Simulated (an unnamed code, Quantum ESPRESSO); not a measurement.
# 1T-NiS2, layer by layer, part 4 of 8

Wanted: polarisability and band edges of 1T-NiS2, layer by layer.

Quantum ESPRESSO 7.5; plane-wave DFT, PBE, GBRV ultrasoft pseudopotentials; geometry by the unnamed code with PAW datasets.

So far. Step 6 (Electrostatic potential, 1 layer): The slope in the vacuum is 0.100 eV/Å for an applied 0.10 V/Å, as it should be. Step 7 (Band structure, 1 layer: no field): Along this path the valence top lies at Γ and the conduction bottom between Γ and M.

## Step 9: Relaxation with the unnamed code, 2 layers

Level of this step: plane-wave DFT, PBE-D3(BJ), unnamed-code PAW (unnamed code).

System of this step: 1T-NiS2, 2 layers, AA stacking. The cell holds 6 atoms: 4 S and 2 Ni. Its edges and angles: a = 3.350 Å, b = 3.350 Å, c = 24.375 Å, α = 90.0°, β = 90.0°, γ = 120.0°. It derives from NiS2. Vacuum lies along c.

input.yaml

```yaml
crystal:
  lattice:
    - [3.35, 0.0, 0.0]
    - [-1.675, 2.9011851027, 0.0]
    - [0.0, 0.0, 24.3748254768]
  atoms:
    - { symbol: S, position: [0.6666666667, 0.3333333333, 0.3487204455] }
    - { symbol: Ni, position: [0.0, 0.0, 0.3905138266] }
    - { symbol: S, position: [0.3333333333, 0.6666666667, 0.4323072076] }
    - { symbol: S, position: [0.6666666667, 0.3333333333, 0.5676927924] }
    - { symbol: Ni, position: [0.0, 0.0, 0.6094861734] }
    - { symbol: S, position: [0.3333333333, 0.6666666667, 0.6512795545] }
kpoints:
  mp_grid: { grid: [12, 12, 1] }
hamiltonian:
  xc: pbe
  dispersion: d3bj
scf:
  occupations: { method: fermi_dirac, width: 0.05 }
  convergence: { dr2_threshold: 1.0e-08 }
efield:
  axis: 3
  dipole_correction: true
  ramp_position: 0.97
  ramp_width: 0.04
relax:
  f_tol: 0.01
  cell: { fix: [c, alpha, beta] }
output:
  write_potential: true
  write_density: true
  volumetric_format: npy
```

Launch:

```bash
> dft run input.yaml --threads 4 --pin off --max-ram 8192MiB --backend cpu --events-out ev --progress --plain --runs-dir out
```

Numbers of over 12 decimals in the logs are rounded to 6 here.

What it wrote:

```text
[...]
Crystal: 6 atoms, lattice volume = 236.898 Å³
Basis set: ecut = 420 eV, 4701 PW (Γ), exchange–correlation on 48×48×360 points (8 copies of the dense FFT grid, shifted against one another)
Bands: 36, of which v1, the nominal top of the filled ones, is band 30 counted from 1 (29 counted from 0)
Symmetry: 6 space group operations
k-points: 19 of 144 (time reversal used)
[...]
SCF iter   1: F=—  HF=-15290.231083 eV  |F-HF|=—  |Δ(HF+E_count)|=         —  Δρ=4.40e-3  dr2=3.54e-2  ethr=1.77e-3  p=0.000 e·Å  D=1.59e-5 V/Å  ΔV_dip=-0.00 eV  dr2_dipole=5.34e-7  V_vac-E_F(+/−)=5.47/5.47 eV  ⟨swp⟩=10.9  Hψ=3717  notcnv=0
[...]
SCF iter   9: F=-15290.229693 eV  HF=-15290.229693 eV  |F-HF|=2.17e-8  |Δ(HF+E_count)|=   6.22e-9  Δρ=1.23e-6  dr2=3.15e-9  ethr=1.67e-11  p=-0.000 e·Å  D=-4.54e-6 V/Å  ΔV_dip=0.00 eV  dr2_dipole=5.66e-11  V_vac-E_F(+/−)=5.27/5.27 eV  ⟨swp⟩=8.6  Hψ=5216  notcnv=0
SCF 1 converged in 9 iterations: F = -15290.229693 eV  dr2 = 3.15e-9
[...]
relax step   1: F+E_penalty+E_count = -15290.22969277 eV  Δ(F+E_penalty+E_count) = +0.000e0 eV  max|allowed force component| = 1.954e0 eV/Å  Δτ_max = 0.0000 Å  P = +3.993 GPa  Ω = 236.898 Å³  fix = [c, alpha, beta]  reactions: c +4.781 GPa  (9 SCF iters, accepted)
Crystal: 6 atoms, lattice volume = 230.958 Å³
Basis set: ecut = 420 eV, 4557 PW (Γ), exchange–correlation on 48×48×360 points (8 copies of the dense FFT grid, shifted against one another)
[...]
SCF iter   9: F=-15290.757975 eV  HF=-15290.757975 eV  |F-HF|=6.73e-9  |Δ(HF+E_count)|=   5.86e-8  Δρ=1.51e-6  dr2=5.01e-9  ethr=1.67e-11  p=0.000 e·Å  D=4.28e-6 V/Å  ΔV_dip=-0.00 eV  dr2_dipole=1.64e-10  V_vac-E_F(+/−)=5.39/5.39 eV  ⟨swp⟩=8.0  Hψ=5480  notcnv=0
SCF 2 converged in 9 iterations: F = -15290.757975 eV  dr2 = 5.01e-9
relax step   2: F+E_penalty+E_count = -15290.75797462 eV  Δ(F+E_penalty+E_count) = -5.283e-1 eV  max|allowed force component| = 5.572e-1 eV/Å  Δτ_max = 0.1938 Å  P = +1.485 GPa  Ω = 230.958 Å³  energy of the carried Pulay correction = +3.843e-4 eV  fix = [c, alpha, beta]  reactions: c +1.284 GPa  (9 SCF iters, accepted)
Crystal: 6 atoms, lattice volume = 232.272 Å³
Basis set: ecut = 420 eV, 4605 PW (Γ), exchange–correlation on 48×48×360 points (8 copies of the dense FFT grid, shifted against one another)
[...]
SCF iter  10: F=-15290.863557 eV  HF=-15290.863557 eV  |F-HF|=1.76e-8  |Δ(HF+E_count)|=   3.51e-7  Δρ=1.12e-6  dr2=7.02e-9  ethr=1.67e-11  p=-0.000 e·Å  D=-4.53e-6 V/Å  ΔV_dip=0.00 eV  dr2_dipole=6.35e-10  V_vac-E_F(+/−)=5.42/5.42 eV  ⟨swp⟩=9.8  Hψ=5022  notcnv=0
SCF 3 converged in 10 iterations: F = -15290.863557 eV  dr2 = 7.02e-9
[...]
relax step   3: F+E_penalty+E_count = -15290.86355690 eV  Δ(F+E_penalty+E_count) = -1.056e-1 eV  max|allowed force component| = 2.293e-1 eV/Å  Δτ_max = 0.1929 Å  P = +0.223 GPa  Ω = 232.272 Å³  energy of the carried Pulay correction = +2.984e-4 eV  fix = [c, alpha, beta]  reactions: c -0.359 GPa  (10 SCF iters, accepted)
[...]
relax step   4: F+E_penalty+E_count = -15290.91198087 eV  Δ(F+E_penalty+E_count) = -4.842e-2 eV  max|allowed force component| = 2.038e-1 eV/Å  Δτ_max = 0.1981 Å  P = -0.184 GPa  Ω = 234.440 Å³  energy of the carried Pulay correction = +1.578e-4 eV  fix = [c, alpha, beta]  reactions: c -0.404 GPa  (10 SCF iters, accepted)
[...]
relax step   5: F+E_penalty+E_count = -15290.91741988 eV  Δ(F+E_penalty+E_count) = -5.439e-3 eV  max|allowed force component| = 3.183e-2 eV/Å  Δτ_max = 0.0238 Å  P = +0.049 GPa  Ω = 235.946 Å³  energy of the carried Pulay correction = +6.098e-5 eV  fix = [c, alpha, beta]  reactions: c +0.130 GPa  (7 SCF iters, accepted)
[...]
relax step   6: F+E_penalty+E_count = -15290.91779433 eV  Δ(F+E_penalty+E_count) = -3.744e-4 eV  max|allowed force component| = 3.917e-3 eV/Å  Δτ_max = 0.0131 Å  P = +0.000 GPa  Ω = 235.506 Å³  energy of the carried Pulay correction = +8.919e-5 eV  fix = [c, alpha, beta]  reactions: c -0.011 GPa  (7 SCF iters, accepted)
[...]
SCF iter   5: F=-15290.917711 eV  HF=-15290.917711 eV  |F-HF|=1.19e-8  |Δ(HF+E_count)|=   9.87e-9  Δρ=1.70e-7  dr2=1.60e-10  ethr=1.67e-11  p=0.000 e·Å  D=7.39e-6 V/Å  ΔV_dip=-0.00 eV  dr2_dipole=5.70e-12  V_vac-E_F(+/−)=5.47/5.47 eV  ⟨swp⟩=9.7  Hψ=5159  notcnv=0
SCF 7 converged in 5 iterations: F = -15290.917711 eV  dr2 = 1.60e-10
relax step   7: F+E_penalty+E_count = -15290.91771061 eV  Δ(F+E_penalty+E_count) = +8.372e-5 eV  max|allowed force component| = 3.886e-3 eV/Å  Δτ_max = 0.0000 Å  P = -0.001 GPa  Ω = 235.506 Å³  fix = [c, alpha, beta]  reactions: c -0.013 GPa  stress off target by 4.80e-3 GPa on what of the cell is left free  SCF on the basis re-selected at this cell (its energy is not comparable with the rows above)  (5 SCF iters)
[...]
WARN: The output density's exchange-correlation potential varies sharply where the density is thin. Do not read a vacuum level from v_tot or v_xc, or from such a field of the output density. On a cell that repeats whose density bears no net charge and no dipole along the vacuum's axis use v_es (v_loc + v_h of the components); under efield.dipole_correction with no amplitude use v_es + v_field, which holds any externa [...]
SCF converged after 5 iterations
Free energy (F): -15290.917711 eV
[...]
Internal energy: -15290.899504 eV  (E = F + TS)
E sigma→0 (E₀):  -15290.908607 eV
Entropy (-TS):   -0.018207 eV (-3.034 meV/atom)
Fermi energy:    0.664962 eV
Dipole field:    D = 0.000004 V/Å  (p = 0.000006 e·Å, saw-weighted, corrected)
Work function:   Φ+ = 5.4717 eV   Φ− = 5.4718 eV
[...]
--- Forces (eV/Å), atoms counted from 1 ---
  atom   1  S     -0.00000000     0.00000000     0.00388617
  atom   2  Ni     0.00000000     0.00000000    -0.00153685
  atom   3  S      0.00000000     0.00000000    -0.00377329
  atom   4  S     -0.00000000     0.00000000     0.00377249
  atom   5  Ni     0.00000000    -0.00000000     0.00153726
  atom   6  S      0.00000000    -0.00000000    -0.00388562
  max |Σ_I F_I| component: 1.64e-7 eV/Å
--- Stress (GPa, compression-positive) ---
        0.004800       0.000000       0.000000
        0.000000       0.004800       0.000000
       -0.000000       0.000000      -0.012740
  P = ⅓ Tr σ = -0.0010 GPa (-0.010 kbar)
--- Band table (eV; the first three rows and the last of 19) ---
  k-point 0: bands = [... 26 lower, -0.0839, 0.2604, 0.2604, 1.2067, 1.8831, 1.8831, 2.2730, 2.2730, ... 2 higher]
  k-point 1: bands = [... 26 lower, -0.1666, -0.0291, 0.2019, 1.1934, 1.6761, 1.8057, 1.9444, 2.2436, ... 2 higher]
  k-point 2: bands = [... 26 lower, -0.4133, -0.2547, -0.0172, 0.4083, 1.2280, 1.6665, 1.8200, 2.2010, ... 2 higher]
  k-point 18: bands = [... 26 lower, -1.2908, -1.2908, -1.0222, -1.0222, 0.7126, 0.7126, 1.9105, 1.9105, ... 2 higher]
--- Relaxed structure (6 steps of the walk, 6 accepted, 1 SCFs on fresh bases) ---
[...]
cell:  # Å, volume = 235.5061 Å³
    - [3.340143, 0, 0]
    - [-1.670071, 2.892648, 0]
    - [0, 0, 24.3748254768]
  atoms:
    - { symbol: S, position: [0.666667, 0.333333, 0.359720] }
    - { symbol: Ni, position: [4.80571952864917e-18, 0, 0.408361] }
    - { symbol: S, position: [0.333333, 0.666667, 0.455351] }
    - { symbol: S, position: [0.666667, 0.333333, 0.544649] }
    - { symbol: Ni, position: [-4.805719519585267e-18, 0, 0.591639] }
    - { symbol: S, position: [0.333333, 0.666667, 0.640280] }
```

The job ended after 27 s (4 threads of AMD EPYC 7R13 (Zen 3), shared host; peak memory 0.62 GiB; 1.7 min of CPU time).

Relaxation path:

| step | energy less that of the first step (eV) | largest force component (eV/Å) | pressure (GPa) | volume (Å³) |
| --- | --- | --- | --- | --- |
| 1 | 0.0000 | 1.9543 | 3.99 | 236.90 |
| 2 | -0.5283 | 0.5572 | 1.49 | 230.96 |
| 3 | -0.6339 | 0.2293 | 0.22 | 232.27 |
| 4 | -0.6823 | 0.2038 | -0.18 | 234.44 |
| 5 | -0.6877 | 0.0318 | 0.05 | 235.95 |
| 6 | -0.6881 | 0.0039 | 0.00 | 235.51 |
| 7* | -0.6880 | 0.0039 | 0.00 | 235.51 |

Relaxation steps marked * repeat the geometry before them on a plane-wave basis chosen anew for their cell, so energy and pressure can jump there.

| cell as run | before | after | change |
| --- | --- | --- | --- |
| a (Å) | 3.350 | 3.340 | -0.3 % |
| b (Å) | 3.350 | 3.340 | -0.3 % |

The atoms that moved most (Å, along periodic axes as changes of fractional coordinates times the final cell, across vacuum about the mean position):

| atom | dx | dy | dz | length |
| --- | --- | --- | --- | --- |
| S4 | 0.000 | 0.000 | -0.562 | 0.562 |
| S3 | 0.000 | 0.000 | 0.562 | 0.562 |
| Ni2 | 0.000 | 0.000 | 0.435 | 0.435 |
| Ni5 | 0.000 | 0.000 | -0.435 | 0.435 |
| S1 | 0.000 | 0.000 | 0.268 | 0.268 |
| S6 | 0.000 | 0.000 | -0.268 | 0.268 |

Final coordinates:

```xyz
6
Lattice="3.3401 0.0000 0.0000 -1.6701 2.8926 0.0000 0.0000 0.0000 24.3748" Properties=species:S:1:pos:R:3
S     1.6701    0.9642    8.7681
Ni    0.0000    0.0000    9.9537
S     0.0000    1.9284   11.0991
S     1.6701    0.9642   13.2757
Ni    0.0000    0.0000   14.4211
S     0.0000    1.9284   15.6067
```

This step gave:

- free energy: -15290.9177 eV
- energy at zero smearing: -15290.9086 eV
- smearing term TS: 0.01821 eV
- Fermi energy: 0.6650 eV
- work function of the upper face: 5.472 eV
- work function of the lower face: 5.472 eV
- dipole along the normal: 5.76e-6 e·Å

## Step 10: SCF with pw.x, 2 layers: no field

Level of this step: plane-wave DFT, PBE, GBRV ultrasoft pseudopotentials (Quantum ESPRESSO 7.5).

n2.f0.in

```
&control
  prefix = 'n2.f0'
  outdir = './out'
  pseudo_dir = './pseudo'
  calculation = 'scf'
  tprnfor = .true.
  tefield = .true.
  dipfield = .true.
/
&system
  ibrav = 0
  nat = 6
  ntyp = 2
  ecutwfc = 40
  ecutrho = 200
  occupations = 'smearing'
  smearing = 'fd'
  degauss = 0.004
  edir = 3
  emaxpos = 0.97
  eopreg = 0.04
  eamp = 0.0
  nbnd = 34
/
&electrons
  conv_thr = 1e-09
  mixing_beta = 0.4
  electron_maxstep = 120
  mixing_mode = 'plain'
/
ATOMIC_SPECIES
  S   32.0600  s_pbe_v1.4.uspp.F.UPF
  Ni  58.6934  ni_pbe_v1.4.uspp.F.UPF
CELL_PARAMETERS angstrom
  3.34014256792069 0.00000000000000 0.00000000000000
  -1.67007128396034 2.89264831608110 0.00000000000000
  0.00000000000000 0.00000000000000 24.37482547680000
ATOMIC_POSITIONS crystal
  S   0.666666666667 0.333333333333 0.359719935087
  Ni  0.000000000000 -0.000000000000 0.408361135400
  S   0.333333333333 0.666666666667 0.455351168277
  S   0.666666666667 0.333333333333 0.544648828600
  Ni  -0.000000000000 0.000000000000 0.591638864633
  S   0.333333333333 0.666666666667 0.640280068002
K_POINTS automatic
  12 12 1 0 0 0
```

Launch:

```bash
> OMP_NUM_THREADS=1 mpirun -n 4 pw.x -nk 4 -in n2.f0.in > n2.f0.out
```

What it wrote:

```text
[banner, memory and clock lines left out]
Program PWSCF v.7.5 starts
[...]
number of electrons       =        60.00
     number of Kohn-Sham states=           34
     kinetic-energy cutoff     =      40.0000  Ry
     charge density cutoff     =     200.0000  Ry
[...]
number of k points=    74  Fermi-Dirac smearing, width (Ry)=  0.0040
[...]
Dense  grid:    76029 G-vectors     FFT dimensions: (  30,  30, 216)
[...]
negative rho (up, down):  1.387E-03 0.000E+00
[...]
Starting wfcs are   42 randomized atomic wfcs
[...]
negative rho (up, down):  1.015E-06 0.000E+00
[...]
estimated scf accuracy    <      92.64863152 Ry
[...]
negative rho (up, down):  2.085E-06 0.000E+00
[...]
estimated scf accuracy    <      92.09532573 Ry
[...]
negative rho (up, down):  3.314E-06 0.000E+00
[...]
estimated scf accuracy    <      26.08505174 Ry
[...]
negative rho (up, down):  6.396E-06 0.000E+00
[...]
estimated scf accuracy    <      17.92721942 Ry
[...]
negative rho (up, down):  1.205E-04 0.000E+00
[...]
estimated scf accuracy    <      42.65372908 Ry
[...]
negative rho (up, down):  9.834E-04 0.000E+00
[...]
estimated scf accuracy    <       0.56708433 Ry
[...]
negative rho (up, down):  1.248E-03 0.000E+00
[...]
estimated scf accuracy    <       0.48442671 Ry
[...]
negative rho (up, down):  1.119E-03 0.000E+00
[...]
estimated scf accuracy    <       0.54275056 Ry
[...]
negative rho (up, down):  9.037E-04 0.000E+00
[...]
estimated scf accuracy    <       0.17590053 Ry
[...]
negative rho (up, down):  1.215E-03 0.000E+00
[...]
estimated scf accuracy    <       0.21104729 Ry
[...]
negative rho (up, down):  1.243E-03 0.000E+00
[...]
estimated scf accuracy    <       0.08996663 Ry
[...]
negative rho (up, down):  1.248E-03 0.000E+00
[...]
estimated scf accuracy    <       0.03681403 Ry
[...]
negative rho (up, down):  1.409E-03 0.000E+00
[...]
estimated scf accuracy    <       0.02686408 Ry
[...]
negative rho (up, down):  1.534E-03 0.000E+00
[...]
estimated scf accuracy    <       0.00039531 Ry
[...]
negative rho (up, down):  1.627E-03 0.000E+00
[...]
estimated scf accuracy    <       0.00108336 Ry
[...]
negative rho (up, down):  1.560E-03 0.000E+00
[...]
estimated scf accuracy    <       0.00050839 Ry
[...]
negative rho (up, down):  1.568E-03 0.000E+00
[...]
estimated scf accuracy    <       0.00004002 Ry
[...]
negative rho (up, down):  1.601E-03 0.000E+00
[...]
estimated scf accuracy    <       0.00001744 Ry
[...]
negative rho (up, down):  1.595E-03 0.000E+00
[...]
estimated scf accuracy    <       0.00000421 Ry
[...]
negative rho (up, down):  1.597E-03 0.000E+00
[...]
estimated scf accuracy    <       0.00000024 Ry
[...]
negative rho (up, down):  1.597E-03 0.000E+00
[...]
estimated scf accuracy    <       0.00000003 Ry
[...]
negative rho (up, down):  1.597E-03 0.000E+00
[...]
estimated scf accuracy    <       0.00000006 Ry
[...]
negative rho (up, down):  1.597E-03 0.000E+00
[...]
Total length         44.2193 bohr
[...]
estimated scf accuracy    <       0.00000002 Ry
[...]
negative rho (up, down):  1.597E-03 0.000E+00
[...]
Computed dipole along edir(3) :
        Dipole               -0.0000 Ry au,         -0.0001 Debye
        Dipole field         -0.0000 Ry au,
        Potential amp.        0.0000 Ry
        Total length         44.2193 bohr
[...]
the Fermi energy is     0.6349 ev
!    total energy              =    -783.04080919 Ry
     estimated scf accuracy    <          4.7E-10 Ry
     smearing contrib. (-TS)   =      -0.00153359 Ry
     internal energy E=F+TS    =    -783.03927560 Ry
[...]
one-electron contribution =   -4972.00066257 Ry
     hartree contribution      =    2491.88627580 Ry
     xc contribution           =    -104.78922163 Ry
     ewald contribution        =    1801.86433280 Ry
     electric field correction =       0.00000000 Ry
     convergence has been achieved in  24 iterations
     negative rho (up, down):  1.597E-03 0.000E+00
[...]
Total force =     0.008539     Total SCF correction =     0.000099
[...]
```

Read from the output:

- free energy: -10653.8130 eV
- energy at zero smearing: -10653.8025 eV
- Fermi energy: 0.6349 eV
- dipole along the normal: -2.08e-5 e·Å
- valence top, on the run's zero: 1.176 eV
- conduction bottom, on the run's zero: 0.6359 eV

By band count these two levels touch or overlap: there is no gap, and they are no band edges.

## Step 11: Electrostatic potential, 2 layers

n2.f0.pot.in

```
&inputpp
  prefix = 'n2.f0'
  outdir = './out'
  filplot = 'n2.f0.pot.dat'
  plot_num = 11
/
```

Launch:

```bash
> OMP_NUM_THREADS=1 mpirun -n 4 pp.x -in n2.f0.pot.in > n2.f0.pot.out
```

This step gave:

```
work function of the upper face                                       : 5.477 eV
slope of the potential above                                          : 6.22e-5 eV/Å
upper vacuum line continued to the top atoms, over the Fermi level    : 5.477 eV
work function of the lower face                                       : 5.477 eV
slope of the potential below                                          : -5.70e-5 eV/Å
lower vacuum line continued to the bottom atoms, over the Fermi level : 5.476 eV
```

## Step 12: Self-consistent run, 2 layers: field 0.1 V/Å

n2.f1.in, as its differences from the input of step 10:

```diff
@@ -1,3 +1,3 @@
 &control
-  prefix = 'n2.f0'
+  prefix = 'n2.f1'
   outdir = './out'
@@ -21,3 +21,3 @@
   eopreg = 0.04
-  eamp = 0.0
+  eamp = 0.00194469
   nbnd = 34
@@ -29,2 +29,3 @@
   mixing_mode = 'plain'
+  startingpot = 'file'
 /
```

Launch:

```bash
> cp -r out/n2.f0.save out/n2.f1.save
> OMP_NUM_THREADS=1 mpirun -n 4 pw.x -nk 4 -in n2.f1.in > n2.f1.out
```

What it wrote:

```text
[banner, memory and clock lines left out]
Program PWSCF v.7.5 starts
[...]
number of electrons       =        60.00
     number of Kohn-Sham states=           34
     kinetic-energy cutoff     =      40.0000  Ry
     charge density cutoff     =     200.0000  Ry
[...]
number of k points=    74  Fermi-Dirac smearing, width (Ry)=  0.0040
[...]
Dense  grid:    76029 G-vectors     FFT dimensions: (  30,  30, 216)
[...]
The initial density is read from file :
[...]
negative rho (up, down):  1.597E-03 0.000E+00
[...]
Starting wfcs are   42 randomized atomic wfcs
[...]
negative rho (up, down):  1.591E-03 0.000E+00
[...]
estimated scf accuracy    <       0.17942057 Ry
[...]
negative rho (up, down):  2.533E-03 0.000E+00
[...]
estimated scf accuracy    <      71.24928433 Ry
[...]
negative rho (up, down):  1.601E-03 0.000E+00
[...]
estimated scf accuracy    <       0.07369488 Ry
[...]
negative rho (up, down):  1.212E-03 0.000E+00
[...]
estimated scf accuracy    <       0.00661143 Ry
[...]
negative rho (up, down):  1.087E-03 0.000E+00
[...]
estimated scf accuracy    <       0.00496819 Ry
[...]
negative rho (up, down):  1.070E-03 0.000E+00
[...]
estimated scf accuracy    <       0.00309625 Ry
[...]
negative rho (up, down):  1.102E-03 0.000E+00
[...]
estimated scf accuracy    <       0.00194921 Ry
[...]
negative rho (up, down):  1.141E-03 0.000E+00
[...]
estimated scf accuracy    <       0.00122318 Ry
[...]
negative rho (up, down):  1.208E-03 0.000E+00
[...]
estimated scf accuracy    <       0.00075610 Ry
[...]
negative rho (up, down):  1.613E-03 0.000E+00
[...]
estimated scf accuracy    <       0.00037953 Ry
[...]
negative rho (up, down):  1.570E-03 0.000E+00
[...]
estimated scf accuracy    <       0.00001065 Ry
[...]
negative rho (up, down):  1.581E-03 0.000E+00
[...]
estimated scf accuracy    <       0.00000046 Ry
[...]
negative rho (up, down):  1.583E-03 0.000E+00
[...]
estimated scf accuracy    <       0.00000049 Ry
[...]
negative rho (up, down):  1.594E-03 0.000E+00
[...]
estimated scf accuracy    <       0.00000005 Ry
[...]
negative rho (up, down):  1.595E-03 0.000E+00
[...]
estimated scf accuracy    <       0.00000003 Ry
[...]
negative rho (up, down):  1.595E-03 0.000E+00
[...]
estimated scf accuracy    <          2.6E-09 Ry
[...]
negative rho (up, down):  1.597E-03 0.000E+00
[...]
Computed dipole along edir(3) :
        Dipole                0.0901 Ry au,          0.2289 Debye
        Dipole field          0.0007 Ry au,
        E field amplitude [Ha a.u.]:  1.9447E-03
        Potential amp.        0.1090 Ry
        Total length         44.2193 bohr
[...]
the Fermi energy is     0.6499 ev
!    total energy              =    -783.04098414 Ry
     estimated scf accuracy    <          5.5E-10 Ry
     smearing contrib. (-TS)   =      -0.00153364 Ry
     internal energy E=F+TS    =    -783.03945050 Ry
[...]
one-electron contribution =   -4971.99899372 Ry
     hartree contribution      =    2491.88468397 Ry
     xc contribution           =    -104.78918744 Ry
     ewald contribution        =    1801.86433280 Ry
     electric field correction =      -0.00028612 Ry
     convergence has been achieved in  17 iterations
     negative rho (up, down):  1.597E-03 0.000E+00
[...]
Total force =     0.008561     Total SCF correction =     0.000115
[...]
```

Read from the output:

| Item | Value |
| --- | --- |
| free energy | -10653.8153 eV |
| energy at zero smearing | -10653.8049 eV |
| Fermi energy | 0.6499 eV |
| dipole along the normal | 0.04766 e·Å |
| valence top, on the run's zero | 1.191 eV |
| conduction bottom, on the run's zero | 0.6509 eV |

By band count these two levels touch or overlap: there is no gap, and they are no band edges.

## Step 13: Electrostatic potential, 2 layers

n2.f1.pot.in

```
&inputpp
  prefix = 'n2.f1'
  outdir = './out'
  filplot = 'n2.f1.pot.dat'
  plot_num = 11
/
```

Launch:

```bash
> OMP_NUM_THREADS=1 mpirun -n 4 pp.x -in n2.f1.pot.in > n2.f1.pot.out
```

Read from the output:

- slope of the potential above: 0.1001 eV/Å
- upper vacuum line continued to the top atoms, over the Fermi level: 5.373 eV
- slope of the potential below: 0.09994 eV/Å
- lower vacuum line continued to the bottom atoms, over the Fermi level: 5.581 eV

The slope in the vacuum is 0.100 eV/Å for an applied 0.10 V/Å, as it should be.

(Part 4 of 8 ends here.)

[Logs are printed without paths, hosts, clocks, repeated set-up lines and the standing remarks that a program may print on its own settings, such as how far it seeks lower states.]

[Hosts, paths, dates, database ids (printed as entryN), source tags and the programs' standing remarks are cut or masked in the printed files.]

[Maps of the electrostatic potential energy from the unnamed code leave out the sawtooth potential of an applied field or a dipole correction, so their vacuum need not be flat; planar profiles and work functions include it.]
